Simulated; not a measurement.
# Quasiparticle gap of Al5GaP6 (zincblende [001] superlattice)

How far does one-shot GW move the PBEsol gap of Al5GaP6 (zincblende [001] superlattice)?

Program: an electronic-structure code. Level of theory: PBEsol, then G0W0 on it, plane waves, PAW. Results are calculated unless marked as measured.

This is a report of a sequence of runs, with most program output left out.

### 1. Starting point

The cell holds 12 atoms: 1 Ga, 6 P and 5 Al. Cell: a = 3.854 Å, b = 3.854 Å, c = 16.353 Å, α = 90.0°, β = 90.0°, γ = 90.0°. It derives from GaP. Regions: GaP, 2 atoms (1 Ga and 1 P); AlP, 10 atoms (5 Al and 5 P). The structure's axis is c.

The start is a generated structure, not a measured one.

The logs state that the PAW files were generated under PBE.

### 2. Relaxation

The structure is relaxed first.

This step: DFT, PBEsol, plane waves, PAW; PAW set soft_1.

Contents of input.yaml:

```yaml
crystal:
  lattice:
    - [3.8542622876, 0.0, 0.0]
    - [0.0, 3.8542622876, 0.0]
    - [0.0, 0.0, 16.3532500344]
  atoms:
    - { symbol: Ga, position: [0.0, 0.0, 0.0416679406] }
    - { symbol: P, position: [0.5, 0.0, 0.1249885344] }
    - { symbol: Al, position: [0.5, 0.5, 0.2083091282] }
    - { symbol: P, position: [0.0, 0.5, 0.2916450094] }
    - { symbol: Al, position: [0.0, 0.0, 0.3749808906] }
    - { symbol: P, position: [0.5, 0.0, 0.4583167719] }
    - { symbol: Al, position: [0.5, 0.5, 0.5416526531] }
    - { symbol: P, position: [0.0, 0.5, 0.6249885344] }
    - { symbol: Al, position: [0.0, 0.0, 0.7083244156] }
    - { symbol: P, position: [0.5, 0.0, 0.7916602969] }
    - { symbol: Al, position: [0.5, 0.5, 0.8749961781] }
    - { symbol: P, position: [0.0, 0.5, 0.9583320594] }
kpoints:
  mp_grid: { grid: [6, 6, 2] }
hamiltonian:
  xc: pbesol
  pseudopotentials: { kind: paw, paw: { folder: soft_1 }, xc_functional: pbe }
scf:
  occupations: { method: fermi_dirac, width: 0.02 }
relax:
  f_tol: 0.015
  max_steps: 100
  cell: {}
output:
  write_density: true
  write_potential: true
  elf: true
  volumetric_format: npy
```

Started as:

```bash
$ dft run input.yaml --threads 3 --pin off --max-ram 92160MiB --backend cuda --events-out ev --progress --plain --runs-dir out --devices 1 --max-vram 13GiB
```

Elapsed: 20 s, on 1 × NVIDIA H100 80GB HBM3 (shared by 6 runs) with 3 threads of AMD EPYC 7R13 (Zen 3), shared host; peak memory 0.99 GiB.

Relaxation path:

| step | energy less that of the first step (eV) | largest force component (eV/Å) | pressure (GPa) | volume (Å³) |
| --- | --- | --- | --- | --- |
| 1 | 0.0000 | 0.0419 | 0.72 | 242.93 |
| 2 | -0.0049 | 0.0032 | 0.15 | 244.49 |
| 3 | -0.0051 | 0.0015 | 0.00 | 244.93 |
| 4* | -0.0053 | 0.0015 | 0.00 | 244.93 |

Relaxation steps marked * repeat the geometry before them on a plane-wave basis chosen anew for their cell, so energy and pressure can jump there.

The run keeps the 4 symmetry operations that it works with, so distortions that break them were not tested.

| cell as run | before | after | change |
| --- | --- | --- | --- |
| a (Å) | 3.854 | 3.867 | +0.3 % |
| b (Å) | 3.854 | 3.867 | +0.3 % |
| c (Å) | 16.353 | 16.377 | +0.1 % |
| volume (Å³/atom) | 20.24 | 20.41 | +0.8 % |

The program's warnings for this run: band table not solved further; near symmetry operation missed by atoms.

### 3. The PBEsol band structure

Levels along a band path and on the mesh show where this functional puts the band edges.

Contents of input.yaml:

```yaml
crystal:
  lattice:
    - [3.8672889791, 0.0, 0.0]
    - [0.0, 3.8672899661, 0.0]
    - [0.0, 0.0, 16.3767280528]
  atoms:
    - { symbol: Ga, position: [0.0, 0.0, 0.0416550685] }
    - { symbol: P, position: [0.5, 0.0, 0.1246130322] }
    - { symbol: Al, position: [0.5, 0.5, 0.2077686445] }
    - { symbol: P, position: [0.0, 0.5, 0.2911913657] }
    - { symbol: Al, position: [0.0, 0.0, 0.3746771601] }
    - { symbol: P, position: [0.5, 0.0, 0.4581695879] }
    - { symbol: Al, position: [0.5, 0.5, 0.5416552581] }
    - { symbol: P, position: [0.0, 0.5, 0.625140945] }
    - { symbol: Al, position: [0.0, 0.0, 0.7086332974] }
    - { symbol: P, position: [0.5, 0.0, 0.7921190577] }
    - { symbol: Al, position: [0.5, 0.5, 0.875541765] }
    - { symbol: P, position: [0.0, 0.5, 0.9586972305] }
kpoints:
  mp_grid: { grid: [6, 6, 2] }
  band_path:
    path:
      - [[0.0, 0.0, 0.0], [0.0, 0.5, 0.0], [0.5, 0.5, 0.0], [0.0, 0.0, 0.0], [0.0, 0.0, 0.5], [0.0, 0.5, 0.5], [0.5, 0.5, 0.5], [0.0, 0.0, 0.5]]
      - [[0.0, 0.5, 0.0], [0.0, 0.5, 0.5]]
      - [[0.5, 0.5, 0.0], [0.5, 0.5, 0.5]]
    npoints: 10
hamiltonian:
  xc: pbesol
  pseudopotentials: { kind: paw, paw: { folder: soft_1 }, xc_functional: pbe }
scf:
  occupations: { method: fermi_dirac, width: 0.02 }
  n_extra_bands: 8
output:
  eigenvalues: true
  forces: true
  stress: true
  write_density: true
  write_potential: true
  elf: true
  volumetric_format: npy
```

The job ended after 12 s (1 × NVIDIA H100 80GB HBM3 (shared by 6 runs) with 3 threads; peak memory 1 GiB).

This step gave:

| Property | Result |
| --- | --- |
| pressure | -0.001341 GPa |
| filled bands | 29 |
| gap | 1.438 eV |
| valence top at | Γ |
| conduction bottom at | Γ |
| least direct gap | 1.438 eV |

Over mesh and path the gap is 1.438 eV, direct, at k = Γ. The program's warnings for this run: structure snapped to symmetry.

Electronic bands along the path, in eV, zero at the top of the highest nominally filled band:

| point | band 26 | band 27 | band 28 | band 29 | band 30 | band 31 | band 32 | band 33 |
| --- | --- | --- | --- | --- | --- | --- | --- | --- |
| Γ | -0.76 | -0.01 | 0.00 | 0.00 | 1.44 | 1.88 | 2.12 | 2.22 |
| halfway | -0.66 | -0.58 | -0.54 | -0.17 | 2.24 | 2.68 | 2.87 | 3.02 |
| X | -0.88 | -0.88 | -0.85 | -0.82 | 2.56 | 3.07 | 3.07 | 3.17 |
| halfway | -1.58 | -1.58 | -1.57 | -1.56 | 2.69 | 2.82 | 2.83 | 2.93 |
| M | -2.22 | -2.21 | -2.21 | -2.20 | 1.44 | 1.44 | 2.07 | 2.40 |
| halfway | -1.37 | -1.36 | -0.86 | -0.86 | 2.63 | 3.38 | 3.56 | 3.87 |
| Γ | -0.76 | -0.01 | 0.00 | 0.00 | 1.44 | 1.88 | 2.12 | 2.22 |
| halfway | -0.52 | -0.19 | -0.06 | -0.06 | 1.46 | 1.78 | 2.17 | 2.37 |
| Z | -0.33 | -0.33 | -0.18 | -0.18 | 1.51 | 1.69 | 2.25 | 2.45 |
| halfway | -0.66 | -0.62 | -0.38 | -0.27 | 2.37 | 2.43 | 2.96 | 3.33 |
| R | -0.84 | -0.84 | -0.81 | -0.81 | 2.27 | 2.68 | 3.41 | 3.56 |
| halfway | -1.78 | -1.77 | -1.58 | -1.58 | 2.40 | 2.61 | 2.63 | 2.65 |
| A | -2.46 | -2.46 | -2.42 | -2.42 | 1.88 | 1.88 | 2.07 | 2.07 |
| halfway | -1.17 | -1.14 | -0.92 | -0.89 | 3.06 | 3.17 | 3.50 | 3.63 |
| Z | -0.33 | -0.33 | -0.18 | -0.18 | 1.51 | 1.69 | 2.25 | 2.45 |
| jump to X | -0.88 | -0.88 | -0.85 | -0.82 | 2.56 | 3.07 | 3.07 | 3.17 |
| halfway | -0.89 | -0.89 | -0.85 | -0.81 | 2.39 | 2.81 | 3.26 | 3.43 |
| R | -0.84 | -0.84 | -0.81 | -0.81 | 2.27 | 2.68 | 3.41 | 3.56 |
| jump to M | -2.22 | -2.21 | -2.21 | -2.20 | 1.44 | 1.44 | 2.07 | 2.40 |
| halfway | -2.31 | -2.28 | -2.28 | -2.28 | 1.58 | 1.58 | 2.21 | 2.53 |
| A | -2.46 | -2.46 | -2.42 | -2.42 | 1.88 | 1.88 | 2.07 | 2.07 |

ELF in the ca plane at fractional y = 0.000, with atoms of Ga and P and Al within 0.2 Å of it. It is the smooth field of the valence electrons, not physical close to the nuclei.

Ten even steps from '0' (0.01) to '9' (0.93), each cell a mean:
```
10012320000013200146420000023200155310000122
22235753100012212799853100012213899752100012
22479876520000126999876410001137999876310001
13798437741000026897357631000137996367620000
03783006862000025871018751000036860048731000
13785117752000026884038741000037872058630000
13689767631000126999777520000137998777410000
22358875310001225999875200001226999864200012
21023542000012200378641000012201587531000022
10012210000013203114210000023103024200000122
```
Columns run along c (16.4 Å), rows up along a (3.9 Å). Atoms in or near the plane, at fractional coordinates: Ga at (0.04, 0.00), P at (0.12, 0.50), Al at (0.37, 0.00), P at (0.46, 0.50), Al at (0.71, 0.00), P at (0.79, 0.50).

Electrostatic potential energy in the ca plane at fractional y = 0.000, with atoms of Ga and P and Al within 0.2 Å of it. With pseudopotentials it is smooth inside the atoms' cores, unlike the true potential.

Ten even steps from '0' (-43 eV) to '9' (10 eV), each cell a mean:
```
89997999999998679868999999998679768999999997
78878899999999866678999999999766678999999998
88887668999999988887678999999888876689999999
99973015899999999862027999999999841038999999
99950002899999999840005899999999720006999999
99961003899999999840005899999999730017999999
99885347999999998874358999999998863368999999
87778889999999876778889999999876788899999999
79987999999999767668999999998667668999999998
99997999999998679967999999998689868999999997
```
Columns run along c (16.4 Å; values clipped at the 3rd and 97th percentile), rows up along a (3.9 Å). Atoms in or near the plane, at fractional coordinates: Ga at (0.04, 0.00), P at (0.12, 0.50), Al at (0.37, 0.00), P at (0.46, 0.50), Al at (0.71, 0.00), P at (0.79, 0.50).

### 4. The quasiparticle correction

G0W0 replaces the xc potential by a self-energy built once from the orbitals of the start. Levels are corrected in the window of bands that the input names, at points of the mesh.

This step: G0W0 on PBEsol, plane waves, PAW; PAW set soft_1.

input.yaml, the sections that differ from step 3:

```yaml
kpoints:
  mp_grid: { grid: [4, 4, 2] }
scf:
  occupations: { method: fixed }
gw:
  n_empty_bands: 1021
  ecut_chi: 150.0
  qp_bands: [v4, c4]
  qp_kpoints: band_edges
  screening: { model: contour_deformation }
# crystal, hamiltonian: as in step 3
# output: removed
```

Elapsed: 54 s, on 1 × NVIDIA H100 80GB HBM3 (shared by 6 runs) with 3 threads; peak memory 4.2 GiB.

Numbers from this step:

| Property | Result |
| --- | --- |
| bands summed | 1050 |
| RPA ε∞ on this mesh (eigenvalues) | 8.268, 10.09, 10.09 |
| plane waves in the screening matrix | 1021 |
| q-points in the mesh | 32 |
| G0W0 gap over the corrected points | 2.233 eV |
| k of the valence top | 0, 0, 0 |
| k of the conduction bottom | -0.5, -0.5, 0 |
| starting gap on the mesh | 1.427 eV |
| Z at the valence top | 0.7627 |
| Z at the conduction bottom | 0.7906 |
| least direct G0W0 gap over the corrected points | 2.247 eV |

Over 7 of 12 irreducible mesh points the G0W0 gap is 2.233 eV, from k = Γ to k = (-0.500, -0.500, 0.000). The PBEsol gap of this run on the mesh is 1.427 eV. Other states bound it: the two that bound the G0W0 gap lie 1.441 eV apart in PBEsol, so state for state the correction is 2.233 − 1.441 = +0.792 eV, while gap against gap it is 2.233 − 1.427 = +0.806 eV. The start of this run differs from the step before in mesh (6×6×2 and 4×4×2). The program's warnings for this run: structure snapped to symmetry.

Labels follow the order of the start: v1 is the top filled band, c1 the lowest empty one; levels that stay degenerate share a row, the window can cut a multiplet, doubted levels are not marked in this list, bands outside the window were not corrected, and the list may be a part of the corrected levels. The levels before and after the correction (eV, zero at the valence-band top of each column):

|  | conduction bottom | valence top |
| --- | --- | --- |
| Kohn-Sham | 1.43 | 0.00 |
| G0W0 | 2.23 | 0.00 |

|  | level | occupation | energy (eV) |
| --- | --- | --- | --- |
| Kohn-Sham | Γ v3 | 2 | -0.011 |
| Kohn-Sham | Γ v2-v1 | 2 | 0.000 |
| Kohn-Sham | Γ c1 | 0 | 1.427 |
| Kohn-Sham | Γ c2 | 0 | 1.875 |
| Kohn-Sham | Γ c3 | 0 | 2.108 |
| Kohn-Sham | (-0.5 -0.5 0) v3-v2 | 2 | -2.219 |
| Kohn-Sham | (-0.5 -0.5 0) v1 | 2 | -2.203 |
| Kohn-Sham | (-0.5 -0.5 0) c1-c2 | 0 | 1.431 |
| Kohn-Sham | (-0.5 -0.5 0) c3 | 0 | 2.066 |
| G0W0 | Γ v3 | 2 | 0.000 |
| G0W0 | Γ v2-v1 | 2 | -0.013 |
| G0W0 | Γ c1 | 0 | 2.247 |
| G0W0 | Γ c2 | 0 | 2.756 |
| G0W0 | Γ c3 | 0 | 2.965 |
| G0W0 | (-0.5 -0.5 0) v3-v2 | 2 | -2.277 |
| G0W0 | (-0.5 -0.5 0) v1 | 2 | -2.276 |
| G0W0 | (-0.5 -0.5 0) c1-c2 | 0 | 2.233 |
| G0W0 | (-0.5 -0.5 0) c3 | 0 | 2.969 |

The parts of the quasiparticle energy for the two states that bound the G0W0 gap, in eV on the run's own scale (QP = start + Σx + Σc − Vxc, with Σc at the quasiparticle energy):

| edge | k | band | start | Σx | Σc | Vxc | Z | QP |
| --- | --- | --- | --- | --- | --- | --- | --- | --- |
| valence top | Γ | 27 | 5.284 | −15.796 | 1.137 | −14.011 | 0.763 | 4.636 |
| conduction bottom | (-0.500, -0.500, 0.000) | 30 | 6.725 | −5.593 | −3.671 | −9.409 | 0.791 | 6.869 |

### 5. Spin-orbit coupling

This run has two-component orbitals with spin-orbit coupling.

This step: DFT, PBEsol with spin-orbit coupling, plane waves, PAW; PAW set soft_1.

Changes to input.yaml since step 4:

```diff
@@ -19,13 +19,28 @@
 kpoints:
-  mp_grid: { grid: [4, 4, 2] }
+  mp_grid: { grid: [6, 6, 2] }
+  band_path:
+    path:
+      - [0.0, 0.0, 0.0]
+      - [0.0, 0.5, 0.0]
+      - [0.5, 0.5, 0.0]
+      - [0.0, 0.0, 0.5]
+      - [0.0, 0.5, 0.5]
+      - [0.5, 0.5, 0.5]
+    npoints: 1
 hamiltonian:
   xc: pbesol
-  pseudopotentials: { kind: paw, paw: { folder: soft_1 }, xc_functional: pbe }
+  pseudopotentials: { kind: paw_fr, paw: { folder: soft_1 }, xc_functional: pbe }
 scf:
   occupations: { method: fixed }
-gw:
-  n_empty_bands: 1021
-  ecut_chi: 150.0
-  qp_bands: [v4, c4]
-  qp_kpoints: band_edges
-  screening: { model: contour_deformation }
+  n_extra_bands: 16
+magnetization:
+  noncollinear: true
+  spin_orbit: true
+output:
+  eigenvalues: true
+  forces: true
+  stress: true
+  write_density: true
+  write_potential: true
+  elf: true
+  volumetric_format: npy
```

Run time: 12 s. Hardware: 1 × NVIDIA H100 80GB HBM3 (shared by 6 runs) with 3 threads; peak memory 1.3 GiB; 9.1 s of CPU time.

This step gave:

```yaml
pressure: -0.004652 GPa
gap: 1.416 eV
valence_top_at: Γ
conduction_bottom_at: Γ
least_direct_gap: 1.416 eV
```

Over mesh and listed points the gap is 1.416 eV, direct, at k = Γ. PBEsol+SOC against PBEsol: 1.416 − 1.438 = −0.022 eV, with the same mesh, set of files (read in its fully relativistic form for the spin-orbit run) and cutoff, and both edges at the same k points. The spin-orbit run sees mesh and listed points alone, so its gap is an upper bound: the coupling can move an edge off these points, the more so as this crystal has no centre of inversion, and the change over the zone, its sign included where it is small, is not known. The program's warnings for this run: structure snapped to symmetry.

### 6. The runs together

Each gap is the least one over the points named; times are wall times on shared hosts, not benchmarks. A G0W0 time includes the run's own self-consistent start. Runs with listed points see these and the mesh alone, so an edge that moves elsewhere is missed. Rows marked * are further runs, not shown as steps, whose inputs differ from the G0W0 step on the same start in the columns given; solver thresholds can differ too.

| level | mesh | files, cutoff | bands summed, screening | points | gap (eV) | valence top | conduction bottom | least direct gap (eV) | time |
| --- | --- | --- | --- | --- | --- | --- | --- | --- | --- |
| PBEsol | 6×6×2 | soft_1 PAW, 420 eV | - | mesh and path | 1.438 | Γ | Γ | 1.438 | 12 s |
| PBEsol+SOC | 6×6×2 | soft_1 PAW, 420 eV | - | mesh and listed points | 1.416 | Γ | Γ | 1.416 | 12 s |
| G0W0@PBEsol* | 4×4×2 | soft_1 PAW, 420 eV | 287, 60 eV | 7 of 12 irreducible mesh points | 1.989 | Γ | (-0.500, -0.500, 0.000) | 1.999 | 21 s |
| G0W0@PBEsol | 4×4×2 | soft_1 PAW, 420 eV | 1050, 150 eV | 7 of 12 irreducible mesh points | 2.233 | Γ | (-0.500, -0.500, 0.000) | 2.247 | 54 s |

### 7. Summary of results

| Quantity | Value |
| --- | --- |
| PBEsol gap over mesh and path | 1.438 eV, direct, at k = Γ |
| G0W0@PBEsol gap over 7 of 12 irreducible mesh points | 2.233 eV, from k = Γ to k = (-0.500, -0.500, 0.000) |
| PBEsol+SOC gap over mesh and listed points | 1.416 eV |
| GW settings | 4×4×2 mesh, 1021 empty bands, screening to 150 eV, PAW set soft_1 files |
| known limits | finite bands, screening cutoff and k mesh; no spin-orbit coupling in G0W0; d shells not analysed |

Over 7 of 12 irreducible mesh points the G0W0 gap is 2.233 eV, from k = Γ to k = (-0.500, -0.500, 0.000). The PBEsol gap of this run on the mesh is 1.427 eV. Other states bound it: the two that bound the G0W0 gap lie 1.441 eV apart in PBEsol, so state for state the correction is 2.233 − 1.441 = +0.792 eV, while gap against gap it is 2.233 − 1.427 = +0.806 eV. The valence state moves by 4.636 − 5.284 = −0.648 eV and the conduction state by 6.869 − 6.725 = +0.144 eV, on the run's own scale; with 287 bands the edge states move by −0.217 and +0.331 eV, so the split between the edges depends on the bands and cutoff. Both edges that PBEsol shows over mesh and path lie at k points where levels were corrected. G0W0 has the conduction bottom at another k point than that. Levels at other points were not corrected, so a lower G0W0 gap elsewhere in the zone is not ruled out. From 287 bands and 60 eV to 1050 bands and 150 eV the gap moves by 2.233 − 1.989 = +0.244 eV; bands and screening cutoff rise together, so their parts are not told apart. Two runs can't test a law of convergence, so the limit is not known. PBEsol+SOC against PBEsol: 1.416 − 1.438 = −0.022 eV, with the same mesh, set of files (read in its fully relativistic form for the spin-orbit run) and cutoff, and both edges at the same k points. The spin-orbit run sees mesh and listed points alone, so its gap is an upper bound: the coupling can move an edge off these points, the more so as this crystal has no centre of inversion, and the change over the zone, its sign included where it is small, is not known. What spin-orbit coupling does to the G0W0 levels was not computed, so no sum with the G0W0 gap is formed. For the G0W0 step: the program's warnings for this run: structure snapped to symmetry. For the further run with 287 bands on the 4×4×2 mesh, the program warns: structure snapped to symmetry. The G0W0 runs are scalar-relativistic. One-shot GW is known to converge slowly in bands for compounds with shallow d shells. The cell holds Ga; the filling of the d shell and its place against the gap were not analysed here. No pair of G0W0 runs that differ in the mesh alone is shown (4×4×2 is a supercell whose nearest images lie 15 Å apart), so the error from the mesh is not known here. G0W0 is shown with one set of atomic data (soft_1 PAW), so the error from the files is not known here.

[Paths, hosts, dates, memory and timing lines, banners, echoed tables and standing remarks are left out of the program output.]

[Logs are printed without paths, hosts, clocks, repeated set-up lines and the standing remarks that a program may print on its own settings, such as how far it seeks lower states.]

[Runs of the session that timed out or met a known fault of the program may be left out.]

[Cells called generated may have been cut or substituted from an entry of the Crystallography Open Database or the Materials Project.]

[Hosts, paths, dates, database ids (printed as entryN), source tags and the programs' standing remarks are cut or masked in the printed files.]

[Where an RPA ε∞ is given, it is that of the G0W0 mesh and is not shown converged in it. Names of k-points follow the symmetry that the program found, which can be lower than the space group named. Band edges on a path are those of the sampled points; other points can move an edge, and change direct to indirect where valleys lie close.]

[Hybrid gaps are those of their k-mesh and are not shown converged in it.]
